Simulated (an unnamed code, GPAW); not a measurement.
**STM contrast on CO/Ru(0001)**

Aim: Tersoff-Hamann images of CO/Ru(0001) at several biases.

Calculated with GPAW 26.7.0 and the unnamed code; unnamed-code plane waves; slab in vacuum with a dipole correction, relaxation, in the first sound run; inputs show where later runs differ.

### Step 1. Set-up

The cell holds 6 atoms: 4 Ru, 1 C and 1 O. Its edges and angles: a = 2.700 Å, b = 2.700 Å, c = 23.338 Å, α = 90.0°, β = 90.0°, γ = 60.0°. Vacuum lies along c.

### Step 2. Relaxing the atoms

Forces are removed first; all later runs use this geometry. The lowest 2 atoms are held at bulk positions and keep their forces.

The input, input.yaml:

```yaml
crystal:
  lattice:
    - [2.7, 0.0, 0.0]
    - [1.35, 2.3382685902, 0.0]
    - [0.0, 0.0, 23.3375563771]
  atoms:
    - { symbol: Ru, position: [0.6666666667, 0.6666666667, 0.2999457135] }
    - { symbol: Ru, position: [0.0, 0.0, 0.3915748441] }
    - { symbol: Ru, position: [0.6666666667, 0.6666666667, 0.4832039746] }
    - { symbol: Ru, position: [0.0, 0.0, 0.5748331052] }
    - { symbol: C, position: [0.5, 0.0, 0.6503489968] }
    - { symbol: O, position: [0.5, 0.0, 0.7000542865] }
kpoints:
  mp_grid: { grid: [13, 13, 1] }
hamiltonian:
  xc: pbe
scf:
  occupations: { method: fermi_dirac, width: 0.1 }
efield:
  axis: 3
  dipole_correction: true
  ramp_width: 0.05
relax:
  f_tol: 0.02
  max_steps: 60
  constraints: [{ sites: [0, 1] }]
output:
  write_potential: true
  write_density: true
  volumetric_format: npy
```

Started as:

```bash
$ dft run input.yaml --threads 2 --pin off --max-ram 4096MiB --backend cpu --events-out ev --progress --plain --runs-dir out
```

Numbers of over 12 decimals in the logs are rounded to 6 here.

Output:

```text
Engine: dft, x86_64-unknown-linux-gnu
Pseudopotentials: kind: paw
Pseudopotential: Ru, paw, valence charge 16, recommended cutoff 420 eV (normal), Ru.paw
Pseudopotential: C, paw, valence charge 4, recommended cutoff 420 eV (normal), C.paw
Pseudopotential: O, paw, valence charge 6, recommended cutoff 420 eV (normal), O.paw
Functional definition: PBE
  parameter kappa = 0.804
  parameter beta = 0.066725
  exchange = pbe_x(kappa = kappa, mu = beta*pi^2/3)
  correlation = pbe_c(beta = beta)
Crystal: 6 atoms, lattice volume = 147.338 Å³
Basis set: ecut = 420 eV, 2915 PW (Γ), exchange–correlation on 40×40×320 points (8 copies of the dense FFT grid, shifted against one another)
Bands: 45, of which v1, the nominal top of the filled ones, is band 37 counted from 1 (36 counted from 0)
Symmetry: 2 space group operations
Space group: Cm (ITA 8), of the structure as read, at distance tolerance 5.3e-5 Å
k-points: 49 of 169 (time reversal used)
Non-local potential: Ru, projectors of the file, l = 0: 3, l = 1: 2, l = 2: 2, l = 3: 1
Non-local potential: C, projectors of the file, l = 0: 2, l = 1: 2, l = 2: 1
Non-local potential: O, projectors of the file, l = 0: 2, l = 1: 2, l = 2: 1
PAW form: soft (Blöchl's): semilocal exchange-correlation on the pseudo side does not see the compensation charge
PAW one-centre angular grid: Ru, 590 points (default); XC on 64 Gauss nodes
PAW one-centre angular grid: C, 110 points (default); XC on 64 Gauss nodes
PAW one-centre angular grid: O, 110 points (default); XC on 64 Gauss nodes
Initial density: superposition of atomic densities (neutral atoms: chi_scale 0, normalization atom), corrected by the library's trained network
Initial wavefunctions: pseudopotential atomic-orbital guess
Functional: x = pbe(κ = 0.804, μ = 0.219515), c = pbe(β = 0.066725)
SCF iter   1: F=—  HF=-24330.550671 eV  |F-HF|=—  |Δ(HF+E_count)|=         —  Δρ=2.47e-2  dr2=1.56e1  ethr=1.77e-3  p=-0.007 e·Å  D=-8.01e-3 V/Å  ΔV_dip=0.19 eV  dr2_dipole=7.68e0  V_vac-E_F(+/−)=5.10/4.91 eV  ⟨swp⟩=7.8  Hψ=9869  notcnv=0
efield: sawtooth ramp at fractional position 0.9750 (placed from the atoms, in the widest stretch of the axis that holds none; the zero of the levels goes with the place), width 0.0500; the density the first Hamiltonian is built on has a dipole p = -0.007 e·Å; the dipole correction subtracts the counter field D = -8.01e-3 V/Å, which shifts the + side's vacuum level by +0.19 eV against the − side's; the planar-averaged density in the ramp window peaks in size at 1.7e-4 e/Å³
preconditioner: auto → LDOS  [metal: Δε(μ)=0.063 eV  Ē_g=6.775 eV  σ=0.100 eV  W_gap=0.16  n_scr=18 (ndim 8)  ℏωp=19.8 eV  f_vac=0.479  D(μ)=3.49/eV (n_scr^D=14)  β→1.0]
SCF iter   2: F=—  HF=-24330.362869 eV  |F-HF|=—  |Δ(HF+E_count)|=   1.88e-1  Δρ=1.77e-2  dr2=2.55e0  ethr=1.77e-3  p=-0.107 e·Å  D=-1.31e-1 V/Å  ΔV_dip=3.06 eV  dr2_dipole=1.31e0  V_vac-E_F(+/−)=7.89/4.83 eV  ⟨swp⟩=2.9  Hψ=3962  notcnv=0
SCF iter   3: F=—  HF=-24330.254274 eV  |F-HF|=—  |Δ(HF+E_count)|=   1.09e-1  Δρ=3.41e-3  dr2=1.09e-1  ethr=1.77e-3  p=-0.072 e·Å  D=-8.81e-2 V/Å  ΔV_dip=2.06 eV  dr2_dipole=3.84e-2  V_vac-E_F(+/−)=6.98/4.93 eV  ⟨swp⟩=2.0  Hψ=3799  notcnv=0
SCF iter   4: F=—  HF=-24330.250041 eV  |F-HF|=—  |Δ(HF+E_count)|=   4.23e-3  Δρ=1.14e-3  dr2=1.06e-2  ethr=1.47e-4  p=-0.064 e·Å  D=-7.90e-2 V/Å  ΔV_dip=1.84 eV  dr2_dipole=3.42e-3  V_vac-E_F(+/−)=6.80/4.96 eV  ⟨swp⟩=2.1  Hψ=2912  notcnv=0
SCF iter   5: F=—  HF=-24330.249977 eV  |F-HF|=—  |Δ(HF+E_count)|=   6.43e-5  Δρ=2.99e-4  dr2=2.12e-4  ethr=1.44e-5  p=-0.064 e·Å  D=-7.89e-2 V/Å  ΔV_dip=1.84 eV  dr2_dipole=1.21e-5  V_vac-E_F(+/−)=6.82/4.98 eV  ⟨swp⟩=1.8  Hψ=2919  notcnv=0
SCF iter   6: F=—  HF=-24330.250099 eV  |F-HF|=—  |Δ(HF+E_count)|=   1.22e-4  Δρ=9.28e-5  dr2=1.04e-5  ethr=2.87e-7  p=-0.064 e·Å  D=-7.83e-2 V/Å  ΔV_dip=1.83 eV  dr2_dipole=1.78e-6  V_vac-E_F(+/−)=6.82/4.99 eV  ⟨swp⟩=2.2  Hψ=3409  notcnv=0
SCF iter   7: F=-24330.250122 eV  HF=-24330.250120 eV  |F-HF|=1.33e-6  |Δ(HF+E_count)|=   2.18e-5  Δρ=2.81e-5  dr2=2.74e-6  ethr=1.35e-8  p=-0.064 e·Å  D=-7.81e-2 V/Å  ΔV_dip=1.82 eV  dr2_dipole=2.89e-8  V_vac-E_F(+/−)=6.82/4.99 eV  ⟨swp⟩=13.6  Hψ=21693  notcnv=0
SCF 1 converged in 7 iterations: F = -24330.250122 eV  dr2 = 2.74e-6
  greatest PAW one-centre occupation: 0.998 electrons in one spin orbital (limit 2), on the Ru atom at site 0 (counted from 0), in its partial waves of l = 0
relax step   1: F+E_penalty+E_count = -24330.25012173 eV  Δ(F+E_penalty+E_count) = +0.000e0 eV  max|allowed force component| = 2.082e0 eV/Å  Δτ_max = 0.0000 Å  (7 SCF iters, dr2 threshold 1.00e-5 eV, accepted)
Initial density: handed on by an earlier stage of this run
Initial wavefunctions: those handed on with the density
iter 1 solved again at ethr=2.05e-3 eV; its pass at ethr=3.10e-3 eV (dr2=1.51e0 eV) is discarded
SCF iter   1: F=—  HF=-24330.512862 eV  |F-HF|=—  |Δ(HF+E_count)|=         —  Δρ=1.74e-2  dr2=1.52e0  ethr=2.05e-3  p=-0.064 e·Å  D=-7.81e-2 V/Å  ΔV_dip=1.82 eV  dr2_dipole=7.10e-1  V_vac-E_F(+/−)=6.86/5.04 eV  ⟨swp⟩=1.1  Hψ=9348  notcnv=0
efield: sawtooth ramp at fractional position 0.9750 (handed on by an earlier solve), width 0.0500; the density the first Hamiltonian is built on has a dipole p = -0.064 e·Å; the dipole correction subtracts the counter field D = -7.81e-2 V/Å, which shifts the + side's vacuum level by +1.82 eV against the − side's; the planar-averaged density in the ramp window peaks in size at 2.8e-6 e/Å³
preconditioner: auto → LDOS  [metal: Δε(μ)=0.028 eV  Ē_g=6.721 eV  σ=0.100 eV  W_gap=0.07  n_scr=18 (ndim 8)  ℏωp=19.8 eV  f_vac=0.483  D(μ)=3.56/eV (n_scr^D=14)  β→1.0]
SCF iter   2: F=—  HF=-24330.525688 eV  |F-HF|=—  |Δ(HF+E_count)|=   1.28e-2  Δρ=1.15e-2  dr2=6.72e-1  ethr=2.05e-3  p=-0.083 e·Å  D=-1.02e-1 V/Å  ΔV_dip=2.39 eV  dr2_dipole=1.40e-1  V_vac-E_F(+/−)=7.38/4.99 eV  ⟨swp⟩=3.0  Hψ=4265  notcnv=0
SCF iter   3: F=—  HF=-24330.458526 eV  |F-HF|=—  |Δ(HF+E_count)|=   6.72e-2  Δρ=4.93e-3  dr2=6.61e-2  ethr=9.08e-4  p=-0.079 e·Å  D=-9.69e-2 V/Å  ΔV_dip=2.26 eV  dr2_dipole=1.61e-3  V_vac-E_F(+/−)=7.27/5.01 eV  ⟨swp⟩=2.9  Hψ=4172  notcnv=0
SCF iter   4: F=—  HF=-24330.447210 eV  |F-HF|=—  |Δ(HF+E_count)|=   1.13e-2  Δρ=5.70e-4  dr2=4.23e-4  ethr=8.94e-5  p=-0.078 e·Å  D=-9.61e-2 V/Å  ΔV_dip=2.24 eV  dr2_dipole=1.15e-4  V_vac-E_F(+/−)=7.26/5.01 eV  ⟨swp⟩=2.3  Hψ=3567  notcnv=0
[...]
SCF iter   6: F=-24330.430188 eV  HF=-24330.430187 eV  |F-HF|=1.43e-6  |Δ(HF+E_count)|=   4.50e-6  Δρ=2.72e-5  dr2=1.03e-6  ethr=3.39e-8  p=-0.089 e·Å  D=-1.09e-1 V/Å  ΔV_dip=2.54 eV  dr2_dipole=2.44e-7  V_vac-E_F(+/−)=7.57/5.04 eV  ⟨swp⟩=13.7  Hψ=21438  notcnv=0
SCF 3 converged in 6 iterations: F = -24330.430188 eV  dr2 = 1.03e-6
  Residual-converged pass: ⟨swp⟩=1.0  Hψ=2402  notcnv=0  max |occ|·‖R‖ = 7.1e-9 eV (tolerance 1.0e-8 eV)  dr2=1.03e-6  dr2_onsite=3.34e-8  max |Δocc| = 4.5e-11
relax step   3: F+E_penalty+E_count = -24330.43018831 eV  Δ(F+E_penalty+E_count) = +1.707e-2 eV  max|allowed force component| = 1.414e0 eV/Å  Δτ_max = 0.1905 Å  (6 SCF iters, dr2 threshold 2.78e-5 eV, rejected (line search))
[... from here on, the SCF cycles and remarks between the steps are left out ...]
relax step   4: F+E_penalty+E_count = -24330.46725312 eV  Δ(F+E_penalty+E_count) = -1.999e-2 eV  max|allowed force component| = 2.410e-1 eV/Å  Δτ_max = 0.0953 Å  (7 SCF iters, accepted)
relax step   5: F+E_penalty+E_count = -24330.47216552 eV  Δ(F+E_penalty+E_count) = -4.912e-3 eV  max|allowed force component| = 7.483e-2 eV/Å  Δτ_max = 0.1000 Å  (5 SCF iters, dr2 threshold 5.97e-6 eV, accepted)
relax step   6: F+E_penalty+E_count = -24330.47708655 eV  Δ(F+E_penalty+E_count) = -4.921e-3 eV  max|allowed force component| = 7.590e-2 eV/Å  Δτ_max = 0.1463 Å  (6 SCF iters, dr2 threshold 5.40e-7 eV, accepted)
relax step   7: F+E_penalty+E_count = -24330.48150504 eV  Δ(F+E_penalty+E_count) = -4.418e-3 eV  max|allowed force component| = 1.716e-1 eV/Å  Δτ_max = 0.1951 Å  (6 SCF iters, dr2 threshold 5.55e-7 eV, accepted)
relax step   8: F+E_penalty+E_count = -24330.48307428 eV  Δ(F+E_penalty+E_count) = -1.569e-3 eV  max|allowed force component| = 1.413e-1 eV/Å  Δτ_max = 0.0665 Å  (5 SCF iters, dr2 threshold 2.94e-5 eV, accepted)
relax step   9: F+E_penalty+E_count = -24330.48359159 eV  Δ(F+E_penalty+E_count) = -5.173e-4 eV  max|allowed force component| = 3.436e-2 eV/Å  Δτ_max = 0.0369 Å  (5 SCF iters, dr2 threshold 1.35e-5 eV, accepted)
relax step  10: F+E_penalty+E_count = -24330.48372251 eV  Δ(F+E_penalty+E_count) = -1.309e-4 eV  max|allowed force component| = 2.156e-2 eV/Å  Δτ_max = 0.0074 Å  (5 SCF iters, accepted)
SCF iter   1: F=—  HF=-24330.483724 eV  |F-HF|=—  |Δ(HF+E_count)|=         —  Δρ=1.96e-4  dr2=2.43e-5  ethr=6.30e-7  p=-0.085 e·Å  D=-1.05e-1 V/Å  ΔV_dip=2.44 eV  dr2_dipole=5.92e-7  V_vac-E_F(+/−)=7.50/5.06 eV  ⟨swp⟩=2.8  Hψ=4131  notcnv=0
efield: sawtooth ramp at fractional position 0.9750 (handed on by an earlier solve), width 0.0500; the density the first Hamiltonian is built on has a dipole p = -0.085 e·Å; the dipole correction subtracts the counter field D = -1.05e-1 V/Å, which shifts the + side's vacuum level by +2.44 eV against the − side's; the planar-averaged density in the ramp window peaks in size at 6.0e-6 e/Å³
preconditioner: auto → LDOS  [metal: Δε(μ)=0.043 eV  Ē_g=6.665 eV  σ=0.100 eV  W_gap=0.11  n_scr=18 (ndim 8)  ℏωp=19.8 eV  f_vac=0.484  D(μ)=3.78/eV (n_scr^D=14)  β→1.0]
SCF iter   2: F=—  HF=-24330.483733 eV  |F-HF|=—  |Δ(HF+E_count)|=   8.73e-6  Δρ=8.15e-5  dr2=1.21e-5  ethr=3.28e-8  p=-0.085 e·Å  D=-1.05e-1 V/Å  ΔV_dip=2.44 eV  dr2_dipole=2.00e-6  V_vac-E_F(+/−)=7.50/5.06 eV  ⟨swp⟩=3.1  Hψ=4758  notcnv=0
SCF iter   3: F=—  HF=-24330.483730 eV  |F-HF|=—  |Δ(HF+E_count)|=   2.85e-6  Δρ=2.00e-5  dr2=1.03e-6  ethr=1.63e-8  p=-0.085 e·Å  D=-1.05e-1 V/Å  ΔV_dip=2.44 eV  dr2_dipole=4.66e-8  V_vac-E_F(+/−)=7.50/5.06 eV  ⟨swp⟩=2.0  Hψ=3298  notcnv=0
SCF iter   4: F=—  HF=-24330.483730 eV  |F-HF|=—  |Δ(HF+E_count)|=   3.55e-8  Δρ=6.45e-6  dr2=1.06e-7  ethr=1.40e-9  p=-0.085 e·Å  D=-1.05e-1 V/Å  ΔV_dip=2.44 eV  dr2_dipole=2.14e-10  V_vac-E_F(+/−)=7.50/5.06 eV  ⟨swp⟩=3.2  Hψ=4435  notcnv=0
SCF iter   5: F=-24330.483730 eV  HF=-24330.483730 eV  |F-HF|=1.18e-9  |Δ(HF+E_count)|=   4.11e-9  Δρ=1.56e-6  dr2=4.34e-9  ethr=1.35e-10  p=-0.085 e·Å  D=-1.05e-1 V/Å  ΔV_dip=2.44 eV  dr2_dipole=2.85e-11  V_vac-E_F(+/−)=7.50/5.06 eV  ⟨swp⟩=11.2  Hψ=17423  notcnv=0
SCF 11 converged in 5 iterations: F = -24330.483730 eV  dr2 = 4.34e-9
relax step  11: F+E_penalty+E_count = -24330.48372966 eV  Δ(F+E_penalty+E_count) = -7.153e-6 eV  max|allowed force component| = 4.680e-4 eV/Å  Δτ_max = 0.0016 Å  (5 SCF iters, accepted)
NSCF: frozen V_eff on 49 k-points
the band table was solved once a step of the walk had ended and its energy, with any forces and stress, was formed, with the checks that follow a solve (9813 applications of the Hamiltonian). They found nothing against the state; the energy, forces and stress were not computed again (output.eigenvalues in the input reference)
WARN: The output density's exchange-correlation potential varies sharply where the density is thin. Do not read a vacuum level from v_tot or v_xc, or from such a field of the output density. On a cell that repeats whose density bears no net charge and no dipole along the vacuum's axis use v_es (v_loc + v_h of the components); under efield.dipole_correction with no amplitude use v_es + v_field, which holds any externa [...]
SCF converged after 5 iterations
Free energy (F): -24330.483730 eV
Harris-Foulkes:  -24330.483730 eV  (|F-HF|=1.18e-9)
Internal energy: -24330.355092 eV  (E = F + TS)
E sigma→0 (E₀):  -24330.419411 eV
Entropy (-TS):   -0.128638 eV (-21.440 meV/atom)
Fermi energy:    6.100683 eV
Dipole field:    D = -0.104624 V/Å  (p = -0.085189 e·Å, saw-weighted, corrected)
Work function:   Φ+ = 7.4989 eV   Φ− = 5.0573 eV
Levels:          The Fermi level and band energies are counted from a zero that moves with the ramp; work functions are not
--- Per-component energies (eV) ---
  E_band       = -1353.219264
  E_kinetic    = 2318.144653
  E_local      = -102213.730210  (includes V_loc(G=0)·N_el)
  E_nonlocal   = 1450.148393
  E_hartree    = 49566.780938
  E_xc         = -880.838431
  E_vxc        = -1106.217069  (∫ρ·V_xc dr)
  E_paw        = -14100.626915  (= ΣΔE_a)
  E_vpaw       = -929.663046  (= ΣTr[D̂ρ^β])
  E_aug_tail   = 0.001651  (compensation charges beyond the density's cutoff)
  E_efield     = 0.004456  (sawtooth field / dipole correction)
  E_vefield    = -5.474588  (∫n·V_field dr)
  E_ewald      = 39529.760371
  E_smearing   = -0.128638  (= −TS)
  E_closure    = 0.000000  (closes the sum)
  Σ components = -24330.483730   (vs F -24330.483730, Δ=0.00e0)
--- Forces (eV/Å), atoms counted from 1 ---
  atom   1  Ru     0.00000000     0.00256881     0.53351022
  atom   2  Ru    -0.00000000    -0.00288059    -0.53338390
  atom   3  Ru    -0.00000000     0.00036682    -0.00041379
  atom   4  Ru     0.00000000    -0.00026526    -0.00011825
  atom   5  C      0.00000000    -0.00010524    -0.00010236
  atom   6  O      0.00000000     0.00032954     0.00046799
  max |Σ_I F_I| component: 4.01e-5 eV/Å
--- Band table (eV; the first three rows and the last of 49) ---
  k-point 0: bands = [... 33 lower, 4.1414, 4.1536, 4.8672, 5.2066, 5.2703, 5.9191, 6.1279, 6.6918, ... 4 higher]
  k-point 1: bands = [... 33 lower, 4.0392, 4.2901, 4.6226, 5.0949, 5.1890, 5.8837, 5.8894, 6.2538, ... 4 higher]
  k-point 2: bands = [... 33 lower, 4.2295, 4.3760, 4.6567, 4.7671, 5.1398, 5.4592, 5.8199, 6.4373, ... 4 higher]
  k-point 48: bands = [... 33 lower, 4.6295, 5.1611, 5.5255, 6.4118, 6.6089, 7.2725, 7.6666, 8.5543, ... 4 higher]
--- Relaxed structure (11 steps of the walk, 10 accepted, 0 SCFs on fresh bases) ---
  F+E_penalty+E_count = -24330.48372966 eV   max|allowed force component| = 4.680e-4 eV/Å
  atoms:
    - { symbol: Ru, position: [0.666667, 0.6666666667, 0.2999457135] }
    - { symbol: Ru, position: [-1.850371707600888e-17, 0.0, 0.391575] }
    - { symbol: Ru, position: [0.665869, 0.668261, 0.481982] }
    - { symbol: Ru, position: [-0.018673, 0.037345, 0.577958] }
    - { symbol: C, position: [0.376700, 0.246601, 0.643058] }
    - { symbol: O, position: [0.364614, 0.270773, 0.693101] }
```

Wall time 68 s (2 threads of Intel Xeon 6975P-C (Granite Rapids), shared host); peak memory 0.62 GiB; 2.2 min of CPU time.

This run has no spin polarisation, although Ru can carry a moment.

Step by step:

```
step  energy less that of the first step (eV)  largest force component (eV/Å)
   1                                   0.0000                          2.0819
   2                                  -0.1971                          0.6674
   3                                  -0.1801                          1.4139
   4                                  -0.2171                          0.2410
   5                                  -0.2220                          0.0748
   6                                  -0.2270                          0.0759
   7                                  -0.2314                          0.1716
   8                                  -0.2330                          0.1413
   9                                  -0.2335                          0.0344
  10                                  -0.2336                          0.0216
  11                                  -0.2336                          0.0005
```

Relaxation step 3 was tried and not accepted.

Forces are held to the 2 operations that the run works with; a distortion that breaks them can't arise in this run.

The atoms that moved most (Å):

```
atom     dx     dy      dz  length
  O6  0.000  0.633  -0.162   0.654
  C5  0.000  0.577  -0.170   0.601
 Ru4  0.000  0.087   0.073   0.114
 Ru3  0.000  0.004  -0.029   0.029
```

The relaxed structure:

```xyz
6
Lattice="2.7000 0.0000 0.0000 1.3500 2.3383 0.0000 0.0000 0.0000 23.3376" Properties=species:S:1:pos:R:3
Ru    2.7000    1.5588    7.0000
Ru    0.0000    0.0000    9.1384
Ru    2.7000    1.5626   11.2483
Ru    0.0000    0.0873   13.4881
C     1.3500    0.5766   15.0074
O     1.3500    0.6331   16.1753
```

This step gave:

```
free energy             : -24330.4837 eV
smearing term TS        : 0.1286 eV
symmetry operations     : 2
upper work function     : 7.499 eV
lower work function     : 5.057 eV
dipole along the normal : -0.08519 e·Å
dipole field            : -0.1046 V/Å
vacuum level above      : 13.60 eV
vacuum level below      : 11.16 eV
```

[end of part 1 of 4]

[Logs are printed without paths, hosts, clocks, repeated set-up lines and the standing remarks that a program may print on its own settings, such as how far it seeks lower states.]

[Hosts, paths, dates, database ids (printed as entryN), source tags and the programs' standing remarks are cut or masked in the printed files.]
